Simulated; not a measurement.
# Carriers in AlIn3As4 (ordered alloy, x = 0.75, cubic ordering, run in its primitive cell, cell built by hand)

How do electrons and holes move in AlIn3As4 (ordered alloy, x = 0.75, cubic ordering, run in its primitive cell, cell built by hand)? Find the band edges, their curvature and the transport coefficients against doping.

Method: DFT r2SCAN, scalar-relativistic, plane waves, PAW; PAW set soft_1.

The structure was built from a prototype and need not be the compound's stable phase.

### 1. Starting point

It takes space group P-43m (No. 215, cubic). Conventional cell: a = 5.959 Å, b = 5.959 Å, c = 5.959 Å, α = 90.00°, β = 90.00°, γ = 90.00°. Nearest to In lie 4 As at 2.58 Å. Nearest to Al lie 4 As at 2.58 Å. Nearest to As lie 3 In at 2.58 Å and 1 Al at 2.58 Å. Farther neighbours are not listed.

### 2. A first look on a coarse mesh

A cheap first run: it tells metal from semiconductor and sets the mesh and the occupations of what follows.

The input, input.yaml:

```yaml
crystal:
  lattice:
    - [5.95875, 0.0, 0.0]
    - [0.0, 5.95875, 0.0]
    - [0.0, 0.0, 5.95875]
  atoms:
    - { symbol: In, position: [0.0, 0.0, 0.5] }
    - { symbol: In, position: [0.0, 0.5, 0.0] }
    - { symbol: In, position: [0.5, 0.0, 0.0] }
    - { symbol: Al, position: [0.5, 0.5, 0.5] }
    - { symbol: As, position: [0.25, 0.25, 0.75] }
    - { symbol: As, position: [0.25, 0.75, 0.25] }
    - { symbol: As, position: [0.75, 0.25, 0.25] }
    - { symbol: As, position: [0.75, 0.75, 0.75] }
kpoints:
  mp_grid: { grid: [4, 4, 4] }
hamiltonian:
  xc: r2scan
  pseudopotentials: { kind: paw, paw: { folder: soft_1 } }
scf:
  occupations: { method: gaussian, width: 0.1 }
output:
  forces: true
  stress: true
  eigenvalues: true
```

The run is started by

```bash
dft run input.yaml --threads 4 --pin off --max-ram 9216MiB --backend cpu --events-out ev --progress --plain --runs-dir out
```

Numbers of over 12 decimals in the logs are rounded to 6 here.

The program printed:

```text
Engine: dft, x86_64-unknown-linux-gnu
Pseudopotentials: kind: paw
Pseudopotential: In, paw, valence charge 13, recommended cutoff 500 eV (meta_gga), soft_1/In.paw
Pseudopotential: Al, paw, valence charge 3, recommended cutoff 500 eV (meta_gga), soft_1/Al.paw
Pseudopotential: As, paw, valence charge 15, recommended cutoff 500 eV (meta_gga), soft_1/As.paw
Functional definition: r2SCAN
  parameter k0 = 0.174
  parameter k1 = 0.065
  parameter a1 = 4.9479
  exchange = r2scan_x(k0 = k0, k1 = k1, a1 = a1)
  correlation = r2scan_c
Crystal: 8 atoms, lattice volume = 211.576 Å³
Basis set: ecut = 500 eV, 5449 PW (Γ), exchange–correlation on 180×180×180 points (64 copies of the dense FFT grid, shifted against one another)
Bands: 62, of which v1, the nominal top of the filled ones, is band 51 counted from 1 (50 counted from 0)
Symmetry: 24 space group operations
Space group: P-43m (ITA 215), of the structure as read, at distance tolerance 6.0e-5 Å
k-points: 10 of 64 (time reversal used)
Non-local potential: In, projectors of the file, l = 0: 2, l = 1: 2, l = 2: 2, l = 3: 1
Non-local potential: Al, projectors of the file, l = 0: 2, l = 1: 2, l = 2: 1
Non-local potential: As, projectors of the file, l = 0: 2, l = 1: 2, l = 2: 3, l = 3: 1
PAW form: soft (Blöchl's): semilocal exchange-correlation on the pseudo side does not see the compensation charge
PAW frozen core: In, regenerated for the run's functional (the file was generated under x = pbe(κ = 0.804, μ = 0.219515), c = pbe(β = 0.066725))
PAW frozen core: Al, regenerated for the run's functional (the file was generated under x = pbe(κ = 0.804, μ = 0.219515), c = pbe(β = 0.066725))
PAW frozen core: As, regenerated for the run's functional (the file was generated under x = pbe(κ = 0.804, μ = 0.219515), c = pbe(β = 0.066725))
PAW one-centre angular grid: In, 590 points (default); XC on 160 Gauss nodes
PAW one-centre angular grid: Al, 302 points (default); XC on 160 Gauss nodes
PAW one-centre angular grid: As, 590 points (default); XC on 160 Gauss nodes
Initial density: superposition of atomic densities (chi_scale 0.1, normalization cell, long waves kept (reshape's long-wave potential 0.01 eV rms))
Initial wavefunctions: pseudopotential atomic-orbital guess
Functional: x = r2scan, c = r2scan; τ floored in thin density (d = 2e-4 eV/Å³)
iter 1 solved again at ethr=2.14e-3 eV; its pass at ethr=3.10e-3 eV (dr2=2.18e0 eV) is discarded
SCF iter   1: F=—  HF=-36837.621369 eV  |F-HF|=—  |Δ(HF+E_count)|=         —  Δρ=3.39e-2  dr2=2.19e0  dr2_τ=5.06e-2  ethr=2.14e-3  ⟨swp⟩=1.0  Hψ=3325  notcnv=0
preconditioner: auto → Resta (q_TF=auto, 2.416 Å⁻¹)  ε∞=3.0  [insulator: Δε(μ)=0.681 eV  Ē_g=14.075 eV  σ=0.100 eV  W_gap=1.00  n_scr=56 (ndim 8)  ℏωp=20.1 eV  f_vac=0.000  D(μ)=0.00/eV (n_scr^D=0)  ε∞_Penn≈3.0]
SCF iter   2: F=—  HF=-36837.591671 eV  |F-HF|=—  |Δ(HF+E_count)|=   2.97e-2  Δρ=1.97e-2  dr2=7.19e-1  dr2_τ=4.88e-3  ethr=2.14e-3  ⟨swp⟩=2.9  Hψ=751  notcnv=0
SCF iter   3: F=—  HF=-36837.633503 eV  |F-HF|=—  |Δ(HF+E_count)|=   4.18e-2  Δρ=2.74e-3  dr2=2.26e-2  dr2_τ=4.69e-4  ethr=7.05e-4  ⟨swp⟩=3.9  Hψ=1289  notcnv=0
SCF iter   4: F=—  HF=-36837.619357 eV  |F-HF|=—  |Δ(HF+E_count)|=   1.41e-2  Δρ=1.50e-3  dr2=4.85e-3  dr2_τ=5.00e-5  ethr=2.22e-5  ⟨swp⟩=2.0  Hψ=1141  notcnv=0
SCF iter   5: F=—  HF=-36837.620892 eV  |F-HF|=—  |Δ(HF+E_count)|=   1.54e-3  Δρ=2.22e-4  dr2=1.30e-4  dr2_τ=3.49e-6  ethr=4.76e-6  ⟨swp⟩=2.0  Hψ=739  notcnv=0
SCF iter   6: F=—  HF=-36837.620939 eV  |F-HF|=—  |Δ(HF+E_count)|=   4.69e-5  Δρ=8.14e-5  dr2=1.31e-5  dr2_τ=3.57e-7  ethr=1.28e-7  ⟨swp⟩=2.0  Hψ=1130  notcnv=0
SCF iter   7: F=—  HF=-36837.620916 eV  |F-HF|=—  |Δ(HF+E_count)|=   2.27e-5  Δρ=2.20e-5  dr2=9.53e-7  dr2_τ=2.30e-8  ethr=1.29e-8  ⟨swp⟩=2.0  Hψ=930  notcnv=0
SCF iter   8: F=-36837.620916 eV  HF=-36837.620916 eV  |F-HF|=7.01e-9  |Δ(HF+E_count)|=   2.37e-7  Δρ=3.21e-6  dr2=2.12e-8  dr2_τ=3.37e-10  ethr=9.80e-11  ⟨swp⟩=7.5  Hψ=2866  notcnv=0
SCF 1 converged in 8 iterations: F = -36837.620916 eV  dr2 = 2.12e-8
  greatest PAW one-centre occupation: 0.999 electrons in one spin orbital (limit 2), on the As atom at site 5 (counted from 0), in its partial waves of l = 2
SCF converged after 8 iterations
Free energy (F): -36837.620916 eV
Harris-Foulkes:  -36837.620916 eV  (|F-HF|=7.01e-9)
Internal energy: -36837.620916 eV  (E = F + TS)
E sigma→0 (E₀):  -36837.620916 eV
Fermi energy:    7.494598 eV
--- Per-component energies (eV) ---
  E_band       = -1294.470591
  E_kinetic    = 1072.002870
  E_local      = -13157.675973  (includes V_loc(G=0)·N_el)
  E_nonlocal   = -581.169432
  E_hartree    = 6663.858572
  E_xc         = -694.888934
  E_vxc        = -629.419740  (∫ρ·V_xc dr)
  E_paw        = -21282.682475  (= ΣΔE_a)
  E_vpaw       = -1363.161408  (= ΣTr[D̂ρ^β])
  E_aug_tail   = -0.000178  (compensation charges beyond the density's cutoff)
  E_vtau       = 37.233691  (kinetic-family band-sum trace: ∫τ·v_τ [+ j·A + Jᵃ·Aᵃ] dr)
  E_ewald      = -8854.072329
  E_core_change = -2.993036  (= ΣΔE_core)
  E_smearing   = -0.000000  (= −TS)
  E_closure    = 0.000000  (closes the sum)
  Σ components = -36837.620916   (vs F -36837.620916, Δ=0.00e0)
--- Forces (eV/Å), atoms counted from 1 ---
  atom   1  In    -0.00000000     0.00000000     0.00000000
  atom   2  In    -0.00000000     0.00000000     0.00000000
  atom   3  In    -0.00000000     0.00000000     0.00000000
  atom   4  Al    -0.00000000    -0.00000000     0.00000000
  atom   5  As     0.68843259     0.68843259    -0.68843259
  atom   6  As     0.68843259    -0.68843259     0.68843259
  atom   7  As    -0.68843259     0.68843259     0.68843259
  atom   8  As    -0.68843259    -0.68843259    -0.68843259
  max |Σ_I F_I| component: 2.22e-16 eV/Å
--- Stress (GPa, compression-positive) ---
        1.716838       0.000000       0.000000
       -0.000000       1.716838      -0.000000
       -0.000000      -0.000000       1.716838
  P = ⅓ Tr σ = 1.7168 GPa (17.168 kbar)
--- Band table (eV; the first three rows and the last of 10) ---
  k-point 0: bands = [... 47 lower, 4.7652, 7.1198, 7.1198, 7.1198, 7.8549, 8.9422, 8.9422, 8.9422, ... 7 higher]
  k-point 1: bands = [... 47 lower, 4.9790, 5.4327, 6.5852, 6.5852, 9.1289, 9.5235, 9.9097, 9.9097, ... 7 higher]
  k-point 2: bands = [... 47 lower, 5.5834, 5.5834, 5.7412, 5.7412, 9.6949, 9.8319, 10.4971, 10.5479, ... 7 higher]
  k-point 9: bands = [... 47 lower, 6.1430, 6.2372, 6.2372, 6.2372, 8.6874, 8.6874, 8.6874, 8.7938, ... 7 higher]
```

Run time: 6.9 s. Hardware: 4 threads of Intel Xeon at 2.70GHz, shared host; peak memory 0.95 GiB.

Reading the cycles: dr2 is the Hartree energy of the density residual (eV), the measure of convergence; HF is the Harris–Foulkes estimate of the energy, which meets the free energy F at convergence.

This step gave:

```yaml
free_energy: -36837.6209 eV
pressure: 1.717 GPa
energy_per_atom: -4604.7026 eV
volume_per_atom: 26.45 Å³/atom
vbm_k: 0, 0, 0
cbm_k: 0, 0, 0
gap_on_the_ground_state_mesh: 0.7351 eV
direct_gap_on_the_ground_state_mesh: 0.7351 eV
```

Force by atom:

```tsv
atom	x (eV/Å)	y (eV/Å)	z (eV/Å)	size
In1	0.00	0.00	0.00	0.00
In2	0.00	0.00	0.00	0.00
In3	0.00	0.00	0.00	0.00
Al4	0.00	0.00	0.00	0.00
As5	0.69	0.69	-0.69	1.19
As6	0.69	-0.69	0.69	1.19
As7	-0.69	0.69	0.69	1.19
As8	-0.69	-0.69	-0.69	1.19
```

The cell starts compressed (1.7 GPa), and the mesh shows a gap of 0.74 eV.

### 3. Rough relaxation

The start is far from rest, so a rough relaxation on the coarse mesh comes first.

Edit input.yaml of step 2 so:

```diff
@@ -25 +25,6 @@
   eigenvalues: true
+relax:
+  adjacent_minimum: "off"
+  f_tol: 0.05
+  max_steps: 80
+  cell: { stress_tol: 0.5 }
```

The program printed:

```text
[...]
Crystal: 8 atoms, lattice volume = 211.576 Å³
Basis set: ecut = 500 eV, 5449 PW (Γ), exchange–correlation on 180×180×180 points (64 copies of the dense FFT grid, shifted against one another)
Bands: 62, of which v1, the nominal top of the filled ones, is band 51 counted from 1 (50 counted from 0)
Symmetry: 24 space group operations
[...]
k-points: 10 of 64 (time reversal used)
[...]
SCF iter   8: F=-36837.620916 eV  HF=-36837.620916 eV  |F-HF|=7.03e-9  |Δ(HF+E_count)|=   2.37e-7  Δρ=3.21e-6  dr2=2.11e-8  dr2_τ=3.37e-10  ethr=9.80e-11  ⟨swp⟩=7.5  Hψ=2865  notcnv=0
SCF 1 converged in 8 iterations: F = -36837.620916 eV  dr2 = 2.11e-8
[...]
relax step   1: F+E_penalty+E_count = -36837.62091640 eV  Δ(F+E_penalty+E_count) = +0.000e0 eV  max|allowed force component| = 6.884e-1 eV/Å  Δτ_max = 0.0000 Å  P = +1.717 GPa  Ω = 211.576 Å³  (8 SCF iters, dr2 threshold 1.00e-7 eV, accepted)
Crystal: 8 atoms, lattice volume = 219.729 Å³
Basis set: ecut = 500 eV, 5575 PW (Γ), exchange–correlation on 180×180×180 points (64 copies of the dense FFT grid, shifted against one another)
[...]
SCF iter   7: F=-36837.779751 eV  HF=-36837.779751 eV  |F-HF|=2.22e-7  |Δ(HF+E_count)|=   4.45e-6  Δρ=1.53e-5  dr2=3.84e-7  dr2_τ=6.38e-9  ethr=7.84e-10  ⟨swp⟩=6.1  Hψ=2994  notcnv=0
SCF 2 converged in 7 iterations: F = -36837.779751 eV  dr2 = 3.84e-7
[...]
relax step   2: F+E_penalty+E_count = -36837.77975083 eV  Δ(F+E_penalty+E_count) = -1.588e-1 eV  max|allowed force component| = 4.853e-1 eV/Å  Δτ_max = 0.1828 Å  P = -1.143 GPa  Ω = 219.729 Å³  energy of the carried Pulay correction = -5.552e-4 eV  (7 SCF iters, dr2 threshold 8.00e-7 eV, accepted)
Crystal: 8 atoms, lattice volume = 216.408 Å³
[...]
SCF iter   6: F=-36837.913253 eV  HF=-36837.913252 eV  |F-HF|=4.06e-7  |Δ(HF+E_count)|=   5.35e-6  Δρ=1.46e-5  dr2=4.30e-7  dr2_τ=1.08e-8  ethr=7.84e-10  ⟨swp⟩=5.6  Hψ=3013  notcnv=0
SCF 3 converged in 6 iterations: F = -36837.913253 eV  dr2 = 4.30e-7
relax step   3: F+E_penalty+E_count = -36837.91325290 eV  Δ(F+E_penalty+E_count) = -1.335e-1 eV  max|allowed force component| = 3.619e-2 eV/Å  Δτ_max = 0.0762 Å  P = -0.301 GPa  Ω = 216.408 Å³  energy of the carried Pulay correction = -3.316e-4 eV  (6 SCF iters, dr2 threshold 8.00e-7 eV, accepted)
[...]
SCF iter   4: F=-36837.913620 eV  HF=-36837.913620 eV  |F-HF|=1.89e-8  |Δ(HF+E_count)|=   6.78e-8  Δρ=2.25e-6  dr2=4.62e-9  dr2_τ=1.96e-9  ethr=7.84e-12  ⟨swp⟩=6.8  Hψ=2659  notcnv=0
SCF 4 converged in 4 iterations: F = -36837.913620 eV  dr2 = 4.62e-9
relax step   4: F+E_penalty+E_count = -36837.91362003 eV  Δ(F+E_penalty+E_count) = -3.671e-4 eV  max|allowed force component| = 3.631e-2 eV/Å  Δτ_max = 0.0000 Å  P = -0.299 GPa  Ω = 216.408 Å³  stress off target by 2.99e-1 GPa  SCF on the basis re-selected at this cell (its energy is not comparable with the rows above)  (4 SCF iters)
basis re-selected at this cell: Δ(F+E_penalty+E_count) = -3.671e-4 eV, ΔP = +0.001 GPa vs the last step (what re-selecting the basis moved, of the pressure what is left beyond the Pulay correction that the steps carried, after the strain that the cell walked since its last selection, with what the two solves' SCF thresholds leave and, on support functions, any second-order correction that the steps lacked; it is no m [...]
SCF converged after 4 iterations
Free energy (F): -36837.913620 eV
[...]
Internal energy: -36837.913620 eV  (E = F + TS)
E sigma→0 (E₀):  -36837.913620 eV
Entropy (-TS):   -0.000000 eV (-0.000 meV/atom)
Fermi energy:    7.101846 eV
[...]
--- Forces (eV/Å), atoms counted from 1 ---
  atom   1  In     0.00000000     0.00000000    -0.00000000
  atom   2  In     0.00000000     0.00000000    -0.00000000
  atom   3  In     0.00000000     0.00000000    -0.00000000
  atom   4  Al     0.00000000     0.00000000    -0.00000000
  atom   5  As     0.03630789     0.03630789    -0.03630789
  atom   6  As     0.03630789    -0.03630789     0.03630789
  atom   7  As    -0.03630789     0.03630789     0.03630789
  atom   8  As    -0.03630789    -0.03630789    -0.03630789
  max |Σ_I F_I| component: 6.94e-17 eV/Å
--- Stress (GPa, compression-positive) ---
       -0.299415      -0.000000      -0.000000
       -0.000000      -0.299415       0.000000
       -0.000000       0.000000      -0.299415
  P = ⅓ Tr σ = -0.2994 GPa (-2.994 kbar)
--- Band table (eV; the first three rows and the last of 10) ---
  k-point 0: bands = [... 47 lower, 4.6269, 6.7635, 6.7635, 6.7635, 7.4242, 8.7334, 8.7334, 8.7334, ... 7 higher]
  k-point 1: bands = [... 47 lower, 4.7732, 5.1319, 6.3112, 6.3112, 8.7897, 9.0950, 9.4362, 9.6189, ... 7 higher]
  k-point 2: bands = [... 47 lower, 5.2745, 5.2745, 5.5923, 5.5923, 9.3547, 9.5356, 9.9305, 10.2285, ... 7 higher]
  k-point 9: bands = [... 47 lower, 6.0052, 6.0052, 6.0648, 6.0648, 8.2364, 8.2364, 8.2364, 8.6117, ... 7 higher]
--- Relaxed structure (3 steps of the walk, 3 accepted, 1 SCFs on fresh bases) ---
  F+E_penalty+E_count = -36837.91362003 eV   max|allowed force component| = 3.631e-2 eV/Å   (the final SCF, on the basis selected at the relaxed cell)
  cell:  # Å, volume = 216.4082 Å³
    - [6.003777, 0, 0]
    - [0, 6.003777, 0]
    - [0, 0, 6.003777]
  atoms:
    - { symbol: In, position: [1.1644881735107578e-18, -1.4556102168884607e-19, 0.5] }
    - { symbol: In, position: [1.1644881735107578e-18, 0.5, 2.9112204337768984e-19] }
    - { symbol: In, position: [0.5, -1.4556102168884448e-19, 2.9112204337768906e-19] }
    - { symbol: Al, position: [0.5, 0.5, 0.5] }
    - { symbol: As, position: [0.260330, 0.260330, 0.739670] }
    - { symbol: As, position: [0.260330, 0.739670, 0.260330] }
    - { symbol: As, position: [0.739670, 0.260330, 0.260330] }
    - { symbol: As, position: [0.739670, 0.739670, 0.739670] }
```

Run time: 33 s. Hardware: 4 threads; peak memory 1 GiB.

Step by step:

```tsv
step	energy less that of the first step (eV)	largest force component (eV/Å)	pressure (GPa)	volume (Å³)
1	0.0000	0.6884	1.72	211.58
2	-0.1588	0.4853	-1.14	219.73
3	-0.2923	0.0362	-0.30	216.41
4*	-0.2927	0.0363	-0.30	216.41
```

Relaxation steps marked * repeat the geometry before them on a plane-wave basis chosen anew for their cell, so energy and pressure can jump there.

The run keeps the 24 symmetry operations that it works with, so distortions that break them were not tested.

```tsv
conventional cell, symmetrised	before	after	change
a (Å)	5.959	6.004	+0.8 %
b (Å)	5.959	6.004	+0.8 %
c (Å)	5.959	6.004	+0.8 %
volume (Å³/atom)	26.45	27.05	+2.3 %
```

The atoms that moved most (Å, as changes of fractional coordinates times the final cell):

```tsv
atom	dx	dy	dz	length
As6	0.062	-0.062	0.062	0.107
As7	-0.062	0.062	0.062	0.107
As5	0.062	0.062	-0.062	0.107
As8	-0.062	-0.062	-0.062	0.107
```

This step gave:

- free energy: -36837.9136 eV
- pressure: -0.2994 GPa
- energy per atom: -4604.7392 eV
- volume per atom: 27.05 Å³/atom
- gap on the ground-state mesh: 0.6607 eV
- direct gap on the ground-state mesh: 0.6607 eV

The relaxation ends with a largest force component of 0.036 eV/Å and a pressure of -0.30 GPa.

### 4. Relaxation

Gaps and masses hang on the geometry, which is therefore relaxed at this level first.

The input, input.yaml:

```yaml
crystal:
  lattice:
    - [6.0037773337, 0.0, 0.0]
    - [0.0, 6.0037773337, 0.0]
    - [0.0, 0.0, 6.0037773337]
  atoms:
    - { symbol: In, position: [0.0, 0.0, 0.5] }
    - { symbol: In, position: [0.0, 0.5, 0.0] }
    - { symbol: In, position: [0.5, 0.0, 0.0] }
    - { symbol: Al, position: [0.5, 0.5, 0.5] }
    - { symbol: As, position: [0.2603301554, 0.2603301554, 0.7396698446] }
    - { symbol: As, position: [0.2603301554, 0.7396698446, 0.2603301554] }
    - { symbol: As, position: [0.7396698446, 0.2603301554, 0.2603301554] }
    - { symbol: As, position: [0.7396698446, 0.7396698446, 0.7396698446] }
kpoints:
  mp_grid: { grid: [4, 4, 4] }
hamiltonian:
  xc: r2scan
  pseudopotentials: { kind: paw, paw: { folder: soft_1 } }
scf:
  occupations: { method: gaussian, width: 0.02 }
output:
  forces: true
  stress: true
  eigenvalues: true
relax:
  adjacent_minimum: "off"
  f_tol: 0.005
  max_steps: 80
  cell: { stress_tol: 0.05 }
```

The program printed:

```text
[...]
Crystal: 8 atoms, lattice volume = 216.408 Å³
Basis set: ecut = 500 eV, 5449 PW (Γ), exchange–correlation on 180×180×180 points (64 copies of the dense FFT grid, shifted against one another)
Bands: 62, of which v1, the nominal top of the filled ones, is band 51 counted from 1 (50 counted from 0)
Symmetry: 24 space group operations
[...]
- [5.993973, 0, 0]
    - [0, 5.993973, 0]
    - [0, 0, 5.993973]
  atoms:
    - { symbol: In, position: [0, 0, 0.5] }
    - { symbol: In, position: [0, 0.5, 0] }
    - { symbol: In, position: [0.5, 0, 0] }
    - { symbol: Al, position: [0.5, 0.5, 0.5] }
    - { symbol: As, position: [0.260916, 0.260916, 0.739084] }
    - { symbol: As, position: [0.260916, 0.739084, 0.260916] }
    - { symbol: As, position: [0.739084, 0.260916, 0.260916] }
    - { symbol: As, position: [0.739084, 0.739084, 0.739084] }
[key lines of the parts left out:]
SCF converged after 4 iterations
Free energy (F): -36837.915384 eV
Fermi energy:    7.165995 eV
P = ⅓ Tr σ = -0.0084 GPa (-0.084 kbar)
```

The job ended after 32 s (4 threads; peak memory 1 GiB).

Step by step:

```tsv
step	energy less that of the first step (eV)	largest force component (eV/Å)	pressure (GPa)	volume (Å³)
1	0.0000	0.0363	-0.30	216.41
2	-0.0018	0.0008	0.07	215.07
3	-0.0018	0.0015	-0.01	215.35
4*	-0.0018	0.0015	-0.01	215.35
```

Relaxation steps marked * repeat the geometry before them on a plane-wave basis chosen anew for their cell, so energy and pressure can jump there.

The run keeps the 24 symmetry operations that it works with, so distortions that break them were not tested.

```tsv
conventional cell, symmetrised	before	after	change
a (Å)	6.004	5.994	-0.2 %
b (Å)	6.004	5.994	-0.2 %
c (Å)	6.004	5.994	-0.2 %
volume (Å³/atom)	27.05	26.92	-0.5 %
```

Final coordinates:

```cif
data_structure
_symmetry_space_group_name_H-M 'P 1'
_symmetry_Int_Tables_number 1
_cell_length_a 5.9940
_cell_length_b 5.9940
_cell_length_c 5.9940
_cell_angle_alpha 90.000
_cell_angle_beta 90.000
_cell_angle_gamma 90.000
_cell_volume 215.35
loop_
_atom_site_label
_atom_site_type_symbol
_atom_site_fract_x
_atom_site_fract_y
_atom_site_fract_z
_atom_site_occupancy
In1 In 0.00000 0.00000 0.50000 1
In2 In 0.00000 0.50000 0.00000 1
In3 In 0.50000 0.00000 0.00000 1
Al4 Al 0.50000 0.50000 0.50000 1
As5 As 0.26092 0.26092 0.73908 1
As6 As 0.26092 0.73908 0.26092 1
As7 As 0.73908 0.26092 0.26092 1
As8 As 0.73908 0.73908 0.73908 1
```

Numbers from this step:

```
free energy                         : -36837.9154 eV
pressure                            : -0.008384 GPa
energy per atom                     : -4604.7394 eV
volume per atom                     : 26.92 Å³/atom
gap on the ground-state mesh        : 0.6954 eV
direct gap on the ground-state mesh : 0.6954 eV
```

The relaxation ends with a largest force component of 0.0015 eV/Å and a pressure of -0.01 GPa. Between step 3 and this run (smearing width 0.02 eV and other force threshold) the value for the gap on the ground-state mesh moves from 0.661 eV to 0.695 eV.

(Continued in part 2 of 3.)

[Launcher and loader lines and one remark on files are left out of these logs.]

[Logs are printed without paths, hosts, clocks, repeated set-up lines and the standing remarks that a program may print on its own settings, such as how far it seeks lower states.]

[Hosts, paths, dates, database ids (printed as entryN), source tags and the programs' standing remarks are cut or masked in the printed files.]
